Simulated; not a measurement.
Records of electronic-structure calculations.

```xyz
3
Lattice="0.000 3.103 3.103 3.103 0.000 3.103 3.103 3.103 0.000" Properties=species:S:1:pos:R:3 pbc="T T T" subject="Ca2C (model cell, started as antifluorite): the cell at rest" method="DFT PBEsol, scalar-relativistic, plane waves, PAW" program="unnamed code" settings_of_one_run="cutoff 420 eV, 12×12×12 k-mesh, Gaussian occupations, smearing width 0.01 eV" cost="4 runs, 7.5 s in all on 4 threads of Arm Neoverse V2, shared host (the runs of this entry)" notes="The structure was built from a prototype and need not be the compound’s stable phase. The starting cell was built on a prototype and not taken from a measurement, so the phase need not exist." space_group_after_relaxation_within_0p01_a="Fm-3m" lattice_constant_a="6.205 Å" lattice_constant_b="6.205 Å" lattice_constant_c="6.205 Å" volume_per_atom="19.9 Å³" gap_on_the_k_mesh="0.162 eV"
C     0.000    0.000    0.000
Ca    1.551    1.551    1.551
Ca    4.654    4.654    4.654
```

[Logs are printed without paths, hosts, clocks, repeated set-up lines and the standing remarks that a program may print on its own settings, such as how far it seeks lower states.]

[Hosts, paths, dates, database ids (printed as entryN), source tags and the programs' standing remarks are cut or masked in the printed files.]
